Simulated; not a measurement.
## Electron–phonon scattering in TaMo2 in the C11b ordering

Question: is the lattice of TaMo2 in the C11b ordering stable, and if so, what are its coupling constant and resistivity?

Main program and level: unnamed code; DFT PBE, scalar-relativistic, plane waves, PAW, in the first sound run; inputs show where later runs differ.

The structure was built from a prototype and need not be the compound's stable phase.

**1. The structure**

The structure is tetragonal, space group I4/mmm (No. 139). The conventional cell has a = 3.205 Å, b = 3.205 Å, c = 9.615 Å, α = 90.00°, β = 90.00°, γ = 90.00°. Nearest to Ta lie 8 Mo at 2.78 Å. Nearest to Mo lie 4 Ta at 2.78 Å and 4 Mo at 2.78 Å. Farther neighbours are not listed.

Coordinates:

```cif
data_structure
_symmetry_space_group_name_H-M 'I4/mmm'
_symmetry_Int_Tables_number 139
_cell_length_a 3.2051
_cell_length_b 3.2051
_cell_length_c 9.6154
_cell_angle_alpha 90.000
_cell_angle_beta 90.000
_cell_angle_gamma 90.000
_cell_volume 98.78
loop_
_atom_site_label
_atom_site_type_symbol
_atom_site_symmetry_multiplicity
_atom_site_Wyckoff_symbol
_atom_site_fract_x
_atom_site_fract_y
_atom_site_fract_z
_atom_site_occupancy
Ta1 Ta 2 a 0.00000 0.00000 0.00000 1
Mo1 Mo 4 e 0.00000 0.00000 0.33333 1
```

**2. Rough relaxation**

Large forces or a large pressure at the start call for a first relaxation with loose thresholds.

input.yaml reads:

```yaml
crystal:
  lattice:
    - [3.20512, 0.0, 0.0]
    - [0.0, 3.20512, 0.0]
    - [1.60256, 1.60256, 4.80768]
  atoms:
    - { symbol: Ta, position: [0.0, 0.0, 0.0] }
    - { symbol: Mo, position: [0.66666667, 0.66666667, 0.66666667] }
    - { symbol: Mo, position: [0.33333333, 0.33333333, 0.33333333] }
kpoints:
  mp_grid: { grid: [6, 6, 6] }
hamiltonian:
  xc: pbe
scf:
  occupations: { method: gaussian, width: 0.1 }
output:
  forces: true
  stress: true
  eigenvalues: true
relax:
  adjacent_minimum: "off"
  f_tol: 0.05
  max_steps: 80
  cell: { stress_tol: 0.5 }
```

On the command line:

```console
> dft run input.yaml --threads 4 --pin off --max-ram 8192MiB --backend cpu --events-out ev --progress --plain --runs-dir out
```

Numbers of over 12 decimals in the logs are rounded to 6 here.

The log of the run:

```text
The last accepted step is kept in <dir> (removed where the run ends without a failure and the disk answers)
Engine: dft, aarch64-unknown-linux-gnu
Pseudopotentials: kind: paw
Pseudopotential: Ta, paw, valence charge 13, recommended cutoff 420 eV (normal), Ta.paw
Pseudopotential: Mo, paw, valence charge 14, recommended cutoff 420 eV (normal), Mo.paw
Functional definition: PBE
  parameter kappa = 0.804
  parameter beta = 0.066725
  exchange = pbe_x(kappa = kappa, mu = beta*pi^2/3)
  correlation = pbe_c(beta = beta)
Crystal: 3 atoms, lattice volume = 49.388 Å³
Basis set: ecut = 420 eV, 965 PW (Γ), exchange–correlation on 48×48×72 points (8 copies of the dense FFT grid, shifted against one another)
Bands: 25, of which v1, the nominal top of the filled ones, is band 21 counted from 1 (20 counted from 0)
Symmetry: 16 space group operations
Space group: I4/mmm (ITA 139), of the structure as read, at distance tolerance 3.7e-5 Å
k-points: 30 of 216
Non-local potential: Ta, projectors of the file, l = 0: 3, l = 1: 2, l = 2: 2, l = 3: 1
Non-local potential: Mo, projectors of the file, l = 0: 3, l = 1: 2, l = 2: 2, l = 3: 1
PAW form: soft (Blöchl's): semilocal exchange-correlation on the pseudo side does not see the compensation charge
PAW one-centre angular grid: Ta, 590 points (default); XC on 64 Gauss nodes
PAW one-centre angular grid: Mo, 590 points (default); XC on 64 Gauss nodes
Initial density: superposition of atomic densities (neutral atoms: chi_scale 0, normalization atom), corrected by the library's trained network
Initial wavefunctions: pseudopotential atomic-orbital guess
Functional: x = pbe(κ = 0.804, μ = 0.219515), c = pbe(β = 0.066725)
SCF iter   1: F=—  HF=-19844.760799 eV  |F-HF|=—  |Δ(HF+E_count)|=         —  Δρ=4.91e-3  dr2=3.27e-2  ethr=1.77e-3  ⟨swp⟩=4.9  Hψ=3097  notcnv=0
preconditioner: auto → Kerker (q_TF=auto, 2.645 Å⁻¹)  [metal: Δε(μ)=0.060 eV  Ē_g=4.332 eV  σ=0.100 eV  W_gap=0.33  n_scr=12 (ndim 8)  ℏωp=21.8 eV  f_vac=0.000  D(μ)=1.77/eV (n_scr^D=10)]
SCF iter   2: F=—  HF=-19844.757396 eV  |F-HF|=—  |Δ(HF+E_count)|=   3.40e-3  Δρ=2.59e-3  dr2=8.79e-3  ethr=7.98e-5  ⟨swp⟩=1.0  Hψ=990  notcnv=0
SCF iter   3: F=—  HF=-19844.756155 eV  |F-HF|=—  |Δ(HF+E_count)|=   1.24e-3  Δρ=3.82e-4  dr2=1.44e-4  ethr=2.14e-5  ⟨swp⟩=2.0  Hψ=926  notcnv=0
SCF iter   4: F=—  HF=-19844.756115 eV  |F-HF|=—  |Δ(HF+E_count)|=   4.00e-5  Δρ=7.69e-5  dr2=2.22e-6  ethr=3.50e-7  ⟨swp⟩=2.0  Hψ=991  notcnv=0
SCF iter   5: F=—  HF=-19844.756114 eV  |F-HF|=—  |Δ(HF+E_count)|=   1.06e-6  Δρ=1.87e-5  dr2=2.03e-7  ethr=5.43e-9  ⟨swp⟩=2.0  Hψ=1256  notcnv=0
SCF iter   6: F=-19844.756114 eV  HF=-19844.756114 eV  |F-HF|=3.09e-10  |Δ(HF+E_count)|=   4.87e-8  Δρ=3.78e-6  dr2=4.70e-9  ethr=2.44e-10  ⟨swp⟩=5.8  Hψ=2814  notcnv=0
SCF 1 converged in 6 iterations: F = -19844.756114 eV  dr2 = 4.70e-9
  greatest PAW one-centre occupation: 0.999 electrons in one spin orbital (limit 2), on the Ta atom at site 0 (counted from 0), in its partial waves of l = 0
relax step   1: F+E_penalty+E_count = -19844.75611402 eV  Δ(F+E_penalty+E_count) = +0.000e0 eV  max|allowed force component| = 8.820e-1 eV/Å  Δτ_max = 0.0000 Å  P = +0.551 GPa  Ω = 49.388 Å³  (6 SCF iters, dr2 threshold 1.00e-7 eV, accepted)
Crystal: 3 atoms, lattice volume = 49.802 Å³
Initial density: handed on by an earlier stage of this run
Initial wavefunctions: those handed on with the density
iter 1 solved again at ethr=1.01e-3 eV; its pass at ethr=3.10e-3 eV (dr2=4.12e-1 eV) is discarded
SCF iter   1: F=—  HF=-19844.663712 eV  |F-HF|=—  |Δ(HF+E_count)|=         —  Δρ=2.27e-2  dr2=4.29e-1  ethr=1.01e-3  ⟨swp⟩=1.0  Hψ=3751  notcnv=0
preconditioner: auto → Kerker (q_TF=auto, 2.641 Å⁻¹)  [metal: Δε(μ)=0.081 eV  Ē_g=4.319 eV  σ=0.100 eV  W_gap=0.40  n_scr=12 (ndim 8)  ℏωp=21.7 eV  f_vac=0.000  D(μ)=1.96/eV (n_scr^D=12)]
SCF iter   2: F=—  HF=-19844.624032 eV  |F-HF|=—  |Δ(HF+E_count)|=   3.97e-2  Δρ=1.24e-2  dr2=1.17e-1  ethr=1.01e-3  ⟨swp⟩=1.8  Hψ=791  notcnv=0
SCF iter   3: F=—  HF=-19844.610001 eV  |F-HF|=—  |Δ(HF+E_count)|=   1.40e-2  Δρ=1.55e-3  dr2=1.09e-3  ethr=2.85e-4  ⟨swp⟩=2.1  Hψ=979  notcnv=0
SCF iter   4: F=—  HF=-19844.609946 eV  |F-HF|=—  |Δ(HF+E_count)|=   5.50e-5  Δρ=2.44e-4  dr2=3.88e-5  ethr=2.66e-6  ⟨swp⟩=2.3  Hψ=1116  notcnv=0
SCF iter   5: F=—  HF=-19844.609939 eV  |F-HF|=—  |Δ(HF+E_count)|=   6.25e-6  Δρ=4.44e-5  dr2=1.49e-6  ethr=9.47e-8  ⟨swp⟩=2.2  Hψ=1046  notcnv=0
SCF iter   6: F=-19844.609939 eV  HF=-19844.609939 eV  |F-HF|=8.18e-9  |Δ(HF+E_count)|=   3.65e-7  Δρ=9.92e-6  dr2=3.64e-8  ethr=7.32e-10  ⟨swp⟩=5.9  Hψ=3113  notcnv=0
SCF 2 converged in 6 iterations: F = -19844.609939 eV  dr2 = 3.64e-8
relax step   2: F+E_penalty+E_count = -19844.60993893 eV  Δ(F+E_penalty+E_count) = +1.462e-1 eV  max|allowed force component| = 2.156e0 eV/Å  Δτ_max = 0.1204 Å  P = +0.615 GPa  Ω = 49.802 Å³  energy of the carried Pulay correction = -1.350e-4 eV  (6 SCF iters, dr2 threshold 3.00e-7 eV, rejected (line search))
Crystal: 3 atoms, lattice volume = 49.649 Å³
iter 1 solved again at ethr=5.51e-4 eV; its pass at ethr=3.10e-3 eV (dr2=2.26e-1 eV) is discarded
SCF iter   1: F=—  HF=-19844.813483 eV  |F-HF|=—  |Δ(HF+E_count)|=         —  Δρ=1.67e-2  dr2=2.18e-1  ethr=5.51e-4  ⟨swp⟩=1.0  Hψ=4001  notcnv=0
preconditioner: auto → Kerker (q_TF=auto, 2.643 Å⁻¹)  [metal: Δε(μ)=0.059 eV  Ē_g=4.335 eV  σ=0.100 eV  W_gap=0.32  n_scr=12 (ndim 8)  ℏωp=21.7 eV  f_vac=0.000  D(μ)=1.83/eV (n_scr^D=10)]
SCF iter   2: F=—  HF=-19844.793694 eV  |F-HF|=—  |Δ(HF+E_count)|=   1.98e-2  Δρ=8.80e-3  dr2=5.17e-2  ethr=5.32e-4  ⟨swp⟩=1.3  Hψ=764  notcnv=0
SCF iter   3: F=—  HF=-19844.787292 eV  |F-HF|=—  |Δ(HF+E_count)|=   6.40e-3  Δρ=1.34e-3  dr2=1.30e-3  ethr=1.26e-4  ⟨swp⟩=2.0  Hψ=880  notcnv=0
SCF iter   4: F=—  HF=-19844.787104 eV  |F-HF|=—  |Δ(HF+E_count)|=   1.88e-4  Δρ=2.32e-4  dr2=2.18e-5  ethr=3.17e-6  ⟨swp⟩=2.0  Hψ=891  notcnv=0
SCF iter   5: F=—  HF=-19844.787097 eV  |F-HF|=—  |Δ(HF+E_count)|=   6.20e-6  Δρ=4.18e-5  dr2=1.38e-6  ethr=5.31e-8  ⟨swp⟩=2.0  Hψ=1000  notcnv=0
SCF iter   6: F=—  HF=-19844.787101 eV  |F-HF|=—  |Δ(HF+E_count)|=   3.10e-6  Δρ=9.30e-6  dr2=4.34e-8  ethr=3.38e-9  ⟨swp⟩=2.1  Hψ=1143  notcnv=0
SCF iter   7: F=-19844.787101 eV  HF=-19844.787101 eV  |F-HF|=4.47e-10  |Δ(HF+E_count)|=   3.19e-9  Δρ=1.41e-6  dr2=9.24e-10  ethr=7.32e-12  ⟨swp⟩=5.3  Hψ=2920  notcnv=0
SCF 3 converged in 7 iterations: F = -19844.787101 eV  dr2 = 9.24e-10
relax step   3: F+E_penalty+E_count = -19844.78710056 eV  Δ(F+E_penalty+E_count) = -3.099e-2 eV  max|allowed force component| = 2.498e-2 eV/Å  Δτ_max = 0.0370 Å  P = -0.629 GPa  Ω = 49.649 Å³  energy of the carried Pulay correction = -8.523e-5 eV  (7 SCF iters, accepted)
[...]
relax step   4: F+E_penalty+E_count = -19844.78646138 eV  Δ(F+E_penalty+E_count) = +6.392e-4 eV  max|allowed force component| = 8.251e-2 eV/Å  Δτ_max = 0.0026 Å  P = -0.081 GPa  Ω = 49.544 Å³  energy of the carried Pulay correction = -5.098e-5 eV  (6 SCF iters, dr2 threshold 3.00e-7 eV, rejected (line search))
[...]
relax step   5: F+E_penalty+E_count = -19844.78935862 eV  Δ(F+E_penalty+E_count) = -2.258e-3 eV  max|allowed force component| = 5.213e-3 eV/Å  Δτ_max = 0.0002 Å  P = -0.006 GPa  Ω = 49.516 Å³  energy of the carried Pulay correction = -4.187e-5 eV  (6 SCF iters, accepted)
Initial wavefunctions: pseudopotential atomic-orbital guess (no wavefunctions were taken with the density)
iter 1 solved again at ethr=1.23e-8 eV; its pass at ethr=3.10e-3 eV (dr2=5.05e-6 eV) is discarded
SCF iter   1: F=—  HF=-19844.789414 eV  |F-HF|=—  |Δ(HF+E_count)|=         —  Δρ=9.81e-6  dr2=5.44e-9  ethr=1.23e-8  ⟨swp⟩=3.7  Hψ=5363  notcnv=0
preconditioner: auto → Kerker (q_TF=auto, 2.644 Å⁻¹)  [metal: Δε(μ)=0.046 eV  Ē_g=4.332 eV  σ=0.100 eV  W_gap=0.25  n_scr=12 (ndim 8)  ℏωp=21.8 eV  f_vac=0.000  D(μ)=1.75/eV (n_scr^D=10)]
SCF iter   2: F=—  HF=-19844.789411 eV  |F-HF|=—  |Δ(HF+E_count)|=   3.19e-6  Δρ=5.10e-6  dr2=1.42e-9  ethr=1.33e-11  ⟨swp⟩=2.6  Hψ=1406  notcnv=0
iter 3 did not close the SCF: its close was put off for the readings that it lacked (scf_convergence_deferred on its scf_iter line)
SCF iter   3: F=-19844.789411 eV  HF=-19844.789411 eV  |F-HF|=3.64e-12  |Δ(HF+E_count)|=   4.62e-9  Δρ=2.77e-7  dr2=1.64e-11  ethr=3.47e-12  ⟨swp⟩=2.0  Hψ=1280  notcnv=0
iter 4 did not close the SCF: its close was put off for the readings that it lacked (scf_convergence_deferred on its scf_iter line)
SCF iter   4: F=-19844.789411 eV  HF=-19844.789411 eV  |F-HF|=3.64e-12  |Δ(HF+E_count)|=  3.64e-12  Δρ=7.24e-8  dr2=1.74e-12  ethr=1.00e-12  ⟨swp⟩=1.0  Hψ=750  notcnv=0
iter 5 did not close the SCF: its close was put off for the readings that it lacked (scf_convergence_deferred on its scf_iter line)
SCF iter   5: F=-19844.789411 eV  HF=-19844.789411 eV  |F-HF|=3.64e-12  |Δ(HF+E_count)|=  3.64e-12  Δρ=1.10e-8  dr2=4.51e-14  ethr=1.00e-12  ⟨swp⟩=1.0  Hψ=750  notcnv=0
iter 6 did not close the SCF: its close was put off for the readings that it lacked (scf_convergence_deferred on its scf_iter line)
SCF iter   6: F=-19844.789411 eV  HF=-19844.789411 eV  |F-HF|=7.28e-12  |Δ(HF+E_count)|=    0.00e0  Δρ=1.65e-9  dr2=7.90e-16  ethr=1.00e-12  ⟨swp⟩=1.0  Hψ=750  notcnv=0
SCF iter   7: F=-19844.789411 eV  HF=-19844.789411 eV  |F-HF|=0.00e0  |Δ(HF+E_count)|=  7.28e-12  Δρ=2.44e-10  dr2=2.57e-17  ethr=1.00e-12  ⟨swp⟩=1.0  Hψ=1620  notcnv=0
SCF 6 converged in 7 iterations: F = -19844.789411 eV  dr2 = 2.57e-17
relax step   6: F+E_penalty+E_count = -19844.78941097 eV  Δ(F+E_penalty+E_count) = -5.235e-5 eV  max|allowed force component| = 5.209e-3 eV/Å  Δτ_max = 0.0000 Å  P = -0.006 GPa  Ω = 49.516 Å³  stress off target by 7.29e-2 GPa  SCF on the basis re-selected at this cell (its energy is not comparable with the rows above)  (7 SCF iters)
basis re-selected at this cell: Δ(F+E_penalty+E_count) = -5.235e-5 eV, ΔP = +0.000 GPa vs the last step (what re-selecting the basis moved, of the pressure what is left beyond the Pulay correction that the steps carried, after the strain that the cell walked since its last selection, with what the two solves' SCF thresholds leave and, on support functions, any second-order correction that the steps lacked; it is no m [...]
SCF converged after 7 iterations
Free energy (F): -19844.789411 eV
Harris-Foulkes:  -19844.789411 eV  (|F-HF|=0.00e0)
Internal energy: -19844.780682 eV  (E = F + TS)
E sigma→0 (E₀):  -19844.785046 eV
Entropy (-TS):   -0.008729 eV (-2.910 meV/atom)
Fermi energy:    19.898294 eV
--- Per-component energies (eV) ---
  E_band       = -221.163691
  E_kinetic    = 1247.294570
  E_local      = -2157.731237  (includes V_loc(G=0)·N_el)
  E_nonlocal   = 300.098866
  E_hartree    = 726.099191
  E_xc         = -585.607705
  E_vxc        = -662.283991  (∫ρ·V_xc dr)
  E_paw        = -14799.069293  (= ΣΔE_a)
  E_vpaw       = -400.740507  (= ΣTr[D̂ρ^β])
  E_aug_tail   = 0.000226  (compensation charges beyond the density's cutoff)
  E_ewald      = -4575.865299
  E_smearing   = -0.008729  (= −TS)
  E_closure    = 0.000000  (closes the sum)
  Σ components = -19844.789411   (vs F -19844.789411, Δ=0.00e0)
--- Forces (eV/Å), atoms counted from 1 ---
  atom   1  Ta     0.00000000    -0.00000000     0.00000000
  atom   2  Mo    -0.00000000     0.00000000     0.00520886
  atom   3  Mo     0.00000000     0.00000000    -0.00520886
  max |Σ_I F_I| component: 7.89e-31 eV/Å
--- Stress (GPa, compression-positive) ---
        0.026762       0.000000       0.000000
        0.000000       0.026762       0.000000
        0.000000       0.000000      -0.072870
  P = ⅓ Tr σ = -0.0064 GPa (-0.064 kbar)
--- Band table (eV; the first three rows and the last of 30) ---
  k-point 0: bands = [... 17 lower, 19.3065, 19.3065, 19.3115, 20.9983, 20.9983, 22.1157, 22.1157, 22.5050]
  k-point 1: bands = [... 17 lower, 19.2781, 19.2781, 19.4124, 20.4705, 20.4705, 22.1293, 22.1762, 22.5520]
  k-point 2: bands = [... 17 lower, 19.2292, 19.2292, 19.6785, 19.9295, 19.9295, 21.1741, 21.4604, 22.6713]
  k-point 29: bands = [... 17 lower, 17.8544, 18.2743, 20.1567, 21.1752, 22.2648, 22.4323, 22.5668, 22.6149]
--- Relaxed structure (5 steps of the walk, 3 accepted, 1 SCFs on fresh bases) ---
  F+E_penalty+E_count = -19844.78941097 eV   max|allowed force component| = 5.209e-3 eV/Å   (the final SCF, on the basis selected at the relaxed cell)
  cell:  # Å, volume = 49.5164 Å³
    - [3.204364, 0, 0.0]
    - [0, 3.204364, 0.0]
    - [1.602182, 1.602182, 4.822425]
  atoms:
    - { symbol: Ta, position: [0, 0, 0.0] }
    - { symbol: Mo, position: [0.670531, 0.670531, 0.658937] }
    - { symbol: Mo, position: [0.329469, 0.329469, 0.341063] }
```

Elapsed: 4.6 s, on 4 threads of Arm Neoverse V1, shared host; peak memory 0.36 GiB; 16 s of CPU time.

Relaxation path:

```
step  energy less that of the first step (eV)  largest force component (eV/Å)  pressure (GPa)  volume (Å³)
   1                                   0.0000                          0.8820            0.55        49.39
   2                                   0.1462                          2.1556            0.62        49.80
   3                                  -0.0310                          0.0250           -0.63        49.65
   4                                  -0.0303                          0.0825           -0.08        49.54
   5                                  -0.0332                          0.0052           -0.01        49.52
  6*                                  -0.0333                          0.0052           -0.01        49.52
```

Relaxation steps marked * repeat the geometry before them on a plane-wave basis chosen anew for their cell, so energy and pressure can jump there. Relaxation steps 2, 4 were tried and not accepted.

Forces are held to the 16 operations that the run works with; a distortion that breaks them can't arise in this run.

```
conventional cell, symmetrised  before  after  change
                         a (Å)   3.205  3.204  -0.0 %
                         b (Å)   3.205  3.204  -0.0 %
                         c (Å)   9.615  9.645  +0.3 %
              volume (Å³/atom)   16.46  16.51  +0.3 %
```

The atoms that moved most (Å, as changes of fractional coordinates times the final cell):

```
atom     dx     dy      dz  length
 Mo2  0.000  0.000  -0.037   0.037
 Mo3  0.000  0.000   0.037   0.037
```

The relaxed structure:

```xyz
3
Lattice="3.2044 0.0000 0.0000 0.0000 3.2044 0.0000 1.6022 1.6022 4.8224" Properties=species:S:1:pos:R:3 pbc="T T T"
Ta    0.0000    0.0000    0.0000
Mo    3.2044    3.2044    3.1777
Mo    1.6022    1.6022    1.6448
```

Numbers from this step:

| Item | Value |
| --- | --- |
| pressure | -0.006449 GPa |
| volume per atom | 16.51 Å³ |
| metallic on mesh | yes |
| gap on the k-mesh | 0 eV |

The largest force is now 0.0052 eV/Å and the largest stress component 0.073 GPa.

[end of part 1 of 6]

[Logs are printed without paths, hosts, clocks, repeated set-up lines and the standing remarks that a program may print on its own settings, such as how far it seeks lower states.]

[Hosts, paths, dates, database ids (printed as entryN), source tags and the programs' standing remarks are cut or masked in the printed files.]
